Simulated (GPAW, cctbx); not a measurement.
## Bonding in MnTlCl3 as X-rays see it

Aim: compute the bonding part of the density of MnTlCl3, find which reflections carry it, and see how it biases an ordinary refinement.

The structure was built from the perovskite structure type, with a starting volume within about 10 % of a database entry's, and then relaxed; it need not be the stable form. All numbers below are calculated.

## 1. Relax the structure

The density hangs on the geometry, so cell and atoms are relaxed first, with the symmetry held. The cutoff is set higher than for the density because stress converges slowly with plane waves.

Settings: GPAW 26.7.0, PBE, 570 eV, 3×3×3 k-points, Fermi–Dirac width 0.05 eV, spin-polarised, BFGS to 0.03 eV/Å.

```text
cell
1.0
     5.141255297    0.000000000    0.000000000
     0.000000000    5.141255297    0.000000000
     0.000000000    0.000000000    5.141255297
Tl Mn Cl
1 1 3
Direct
0.000000000 0.000000000 0.000000000
0.500000000 0.500000000 0.500000000
0.000000000 0.500000000 0.500000000
0.500000000 0.000000000 0.500000000
0.500000000 0.500000000 0.000000000
```

```console
$ OMP_NUM_THREADS=1 mpirun -n 4 gpaw python run.py > gpaw.log
```

```text
BFGS:    0      -22.702843        0.238719
BFGS:    1      -22.704990        0.228570
BFGS:    2      -22.725332        0.021770
cell  5.0594 5.0594 5.0594  90.00 90.00 90.00
volume 129.511 A^3, largest force 0.000 eV/A, largest stress 0.13 GPa
```

After 2 steps the volume has changed by -4.7 % and the energy by -0.022 eV; the largest stress left is 0.13 GPa. It took 28 s on 4 cores of Intel(R) Xeon(R) Platinum 8375C CPU @ 2.90GHz (Ice Lake) (shared host), peak memory 1.1 GiB.

Relaxed structure: Pm-3m (no. 221), a = 5.0594 Å, b = 5.0594 Å, c = 5.0594 Å, α = 90.00°, β = 90.00°, γ = 90.00°.

| atom | mult. | x | y | z |
| --- | --- | --- | --- | --- |
| Tl1 | 1 | 0 | 0 | 0 |
| Mn1 | 1 | 1/2 | 1/2 | 1/2 |
| Cl1 | 3 | 0 | 1/2 | 1/2 |

## 2. Density and charge transfer

X-rays see the whole electron density, so the PAW density is rebuilt with its core regions. Subtracting spherical free atoms from the same code cancels the cores and leaves the deformation density Δρ, the part due to bonding.

Settings: PBE, 450 eV, 4×4×4 k-points, Fermi–Dirac width 0.05 eV, spin-polarised; primitive cell of 5 atoms.

```console
$ OMP_NUM_THREADS=1 mpirun -n 4 gpaw python run.py > gpaw.log
```

```text
|iter:   1|       0s |  -22.942634 | -0.19 |       |  +4.0039|
|iter:   2|       1s |  -22.878187 | -1.82 | -1.15 |  +4.0537|
|iter:   3|       1s |  -22.618927 | -1.93 | -1.18 |  +4.7379|
...
|iter:   8|       5s |  -22.639820c| -6.46 | -3.61 |  +5.0005|
|iter:   9|       6s |  -22.639820c| -7.29 | -4.25c|  +5.0001|
|iter:  10|       7s |  -22.639820c| -7.71c| -4.82c|  +5.0000|
```

```text
grid (50, 50, 50)  electrons 157.000  moved by bonding 0.939 e
deformation density beyond 0.5 A of the nuclei: max 0.197, min -0.060 e/A^3
atom        x       y       z   Voronoi charge  moment
Tl1    0.0000  0.0000  0.0000      0.349       0.00
Mn2    0.5000  0.5000  0.5000      0.248       4.37
Cl3    0.0000  0.5000  0.5000     -0.199       0.04
Cl4    0.5000  0.0000  0.5000     -0.199       0.04
Cl5    0.5000  0.5000  0.0000     -0.199       0.04
mean inner potential of superposed free atoms 12.710 V
total magnetic moment 5.000 muB
```

Deformation density in a plane through the shortest contact of the Mn atom at the origin, in 0.01 e/Å³ (clipped at ±99); x from -1.6 to 4.1 Å, y from 2.4 down to -2.4 Å:

```text
  0   2   4   1   .   .   4   2   1   0  -1  -1  -1   0   1   3
  0   1   3   2  -3   0   3   2   0   0   0   0   0   0   1   2
  0   0   1   4   5   5   2   0   0   0   0   0   0   0   0   1
  0  -1  -1   0   2   1  -1  -1   0   1   2   2   1   0  -1  -1
  1  -1  -4  -4   0  -3  -4  -2   1   2   4   4   3   2   0  -3
  4   1  -4   5   .   9  -3  -1   3   3   0   .   0   4   2  -3
  6   2  -1  23   .   .   6   0   5   2   .   .  -3   5   3  -2
  4   1  -4   5   .   9  -3  -1   3   3   0   .   0   4   2  -3
  1  -1  -4  -4   0  -3  -4  -2   1   2   4   4   3   2   0  -3
  0  -1  -1   0   2   1  -1  -1   0   1   2   2   1   0  -1  -1
  0   0   1   4   5   5   2   0   0   0   0   0   0   0   0   1
  0   1   3   2  -3   0   3   2   0   0   0   0   0   0   1   2
  0   2   4   1   .   .   4   2   1   0  -1  -1  -1   0   1   3
```

Atoms in or within 0.15 Å of the plane: Mn (0.0, 0.0), Cl (2.5, 0.0) Å. Dots mark points within about 0.45 Å of a nucleus; large values next to them are atomic features.

Cl gains most (-0.20 e) and Tl loses most (+0.35 e); Cl is the most electronegative element, but the order of the others doesn't follow electronegativity. Such charges fall far short of formal ones, since overlapping free atoms already put density on their neighbours. Along the shortest contact from the Mn atom at the map's origin, Mn–Cl at 2.53 Å, Δρ is +0.03 e/Å³ at the midpoint; the highest value on the line, +0.20, lies at the edge of the range, 0.5 Å from Mn, and is an atomic rather than a bond feature: little piles up between the atoms. Point values carry grid noise of about 0.01 e/Å³. The cell's moment is 5.00 μB; the largest inside an atomic sphere is 4.37 μB. The run needed 10 iterations, 13 s.

## 3. Structure factors

The Fourier components of Δρ, added to those of the free atoms, give the static X-ray structure factors; the Mott–Bethe relation turns them into the Fourier components V of the potential that fast electrons feel.

```text
static structure factors of the conventional cell: F in electrons, V (Mott-Bethe) in volts
   h  k  l      d  |F| table  |F| free   |F| DFT   change   |V| free  |V| DFT  change %
   0  1  0  5.0594    38.932    38.864    38.650   -0.214     0.124    0.317    156.6
   0  1  1  3.5775    80.924    80.895    80.678   -0.217     3.672    3.770      2.7
   1  1  1  2.9210    89.870    89.930    90.251    0.321     5.155    5.058     -1.9
   0  2  0  2.5297   124.308   124.250   124.598    0.349     7.418    7.339     -1.1
   0  2  1  2.2626    37.427    37.471    37.380   -0.091     0.277    0.294      6.0
   1  2  1  2.0655    72.229    72.078    72.244    0.165     2.555    2.530     -1.0
   0  2  2  1.7888   108.866   108.813   108.847    0.034     5.457    5.453     -0.1
   1  2  2  1.6865    35.679    35.694    35.701    0.007     0.333    0.332     -0.2
   0  3  0  1.6865    35.679    35.694    35.586   -0.108     0.333    0.344      3.3
   0  3  1  1.5999    66.116    66.003    66.198    0.195     2.083    2.066     -0.8
   1  3  1  1.5255    71.280    71.346    71.150   -0.196     2.936    2.953      0.5
   2  2  2  1.4605    99.139    99.110    99.065   -0.045     4.370    4.374      0.1
   0  3  2  1.4032    34.081    34.065    34.021   -0.043     0.344    0.347      0.9
   1  3  2  1.3522    61.330    61.261    61.338    0.078     1.795    1.790     -0.3
```

The largest X-ray change is +0.35 e on 020, 0.3 % of |F|. For electrons V goes as (Z − F)/g², so a change of F counts against Z − F, which is small at low angle and wherever the atoms' terms cancel: |V| of 010 moves by +156.6 % (0.12 to 0.32 V) against -0.6 % in |F|. The tabulated Hartree–Fock atoms differ from the free DFT atoms by up to 0.15 e, so the choice of reference atom matters too.

## 4. Which functional?

The same geometry is run with other functionals, to see whether the bonding signal is larger than the spread between approximations. Free atoms are LDA for LDA and PBE otherwise; meta-GGAs and hybrids keep PBE cores. Any other changed setting is in the row's label.

```
   run  ΔF 020 (e)  ΔF 111 (e)  ΔF 011 (e)  q(Cl) (e)  moved (e)  time
   PBE      +0.349      +0.321      -0.217     -0.199      0.939  13 s
   LDA      +0.286      +0.248      -0.204     -0.185      0.848  12 s
r2SCAN      +0.384      +0.355      -0.240     -0.225      1.081  41 s
```

At the base's settings ΔF(020) spans +0.286 to +0.384 e, a spread of 28 % of the PBE value; over the three listed reflections the spread is at most 33 %, so the sign holds and the size hangs on the functional. Times are from shared hosts.

## 5. What a spherical-atom refinement makes of it

Routine crystallography fits spherical atoms. To see the bias, intensities are simulated from tabulated atoms plus the DFT change ΔF, so that bonding alone can misfit (6030 reflections of the full sphere, merged to the counts below, to 0.45 Å, 1.5 % proportional noise plus counting noise, assumed isotropic U as listed, Δρ smeared by the mean U) and refined with cctbx over different ranges.

| range | data | R1 | GooF | U Tl1 (true 0.0065) | U Mn1 (true 0.0101) | U Cl1 (true 0.0115) | largest shift (Å) | Δρ max, min (e/Å³) |
| --- | --- | --- | --- | --- | --- | --- | --- | --- |
| all data | 193 | 0.0018 | 0.84 | 0.0065 | 0.0101 | 0.0115 | 0.0000 | 0.12, -0.21 |
| low resolution, d > 0.84 | 41 | 0.0021 | 0.97 | 0.0065 | 0.0099 | 0.0115 | 0.0000 | 0.09, -0.09 |
| high order, d < 0.75 | 140 | 0.0017 | 0.82 | 0.0065 | 0.0101 | 0.0115 | 0.0000 | 0.09, -0.12 |
| occupancies free, d > 0.7 | 63 | 0.0018 | 0.84 | 0.0065 | 0.0103 | 0.0115 | 0.0000 | 0.11, -0.10 |

With all data GooF is 0.84, so at this noise the bonding hardly shows; the top residual peak, near noise level, lies 0.95 Å from Cl and 1.58 Å from Mn. No U is off by more than 3 s.u. at low resolution. Symmetry fixes every coordinate, so the shifts are zero by construction. With Tl1 held at 1 and the scale free, the other occupancies refine to Mn1 1.007(0.002) and Cl1 0.998(0.002), on sites that are all full: they absorb part of the misfit, and only ratios to the fixed site mean anything.

## 6. Answer

Bonding moves 0.94 e in the primitive cell of MnTlCl3 and changes the structure factors of the conventional cell in the table above by at most 0.35 e (020, 0.3 %), and among reflections above 2 % of the strongest by up to 0.6 % (010). The shortest bond, Mn–Cl, has Δρ = +0.03 e/Å³ at its midpoint. At the base's settings ΔF(020) spans +0.286 to +0.384 e, a spread of 28 % of the PBE value; over the three listed reflections the spread is at most 33 %, so the sign holds and the size hangs on the functional. With all data GooF is 0.84, so at this noise the bonding hardly shows. Limits: static density, frozen cores, no spin–orbit coupling; a ferromagnetic start is the only order tried, and the real ground state may be antiferromagnetic or insulating; no Hubbard U on Mn.

[Outputs are excerpts: Python notices, other lines and further rows are left out; steps that failed or that the build refused (PBEsol, TPSS) are not shown.]

[Logs are printed without paths, hosts, clocks, repeated set-up lines and the standing remarks that a program may print on its own settings, such as how far it seeks lower states.]
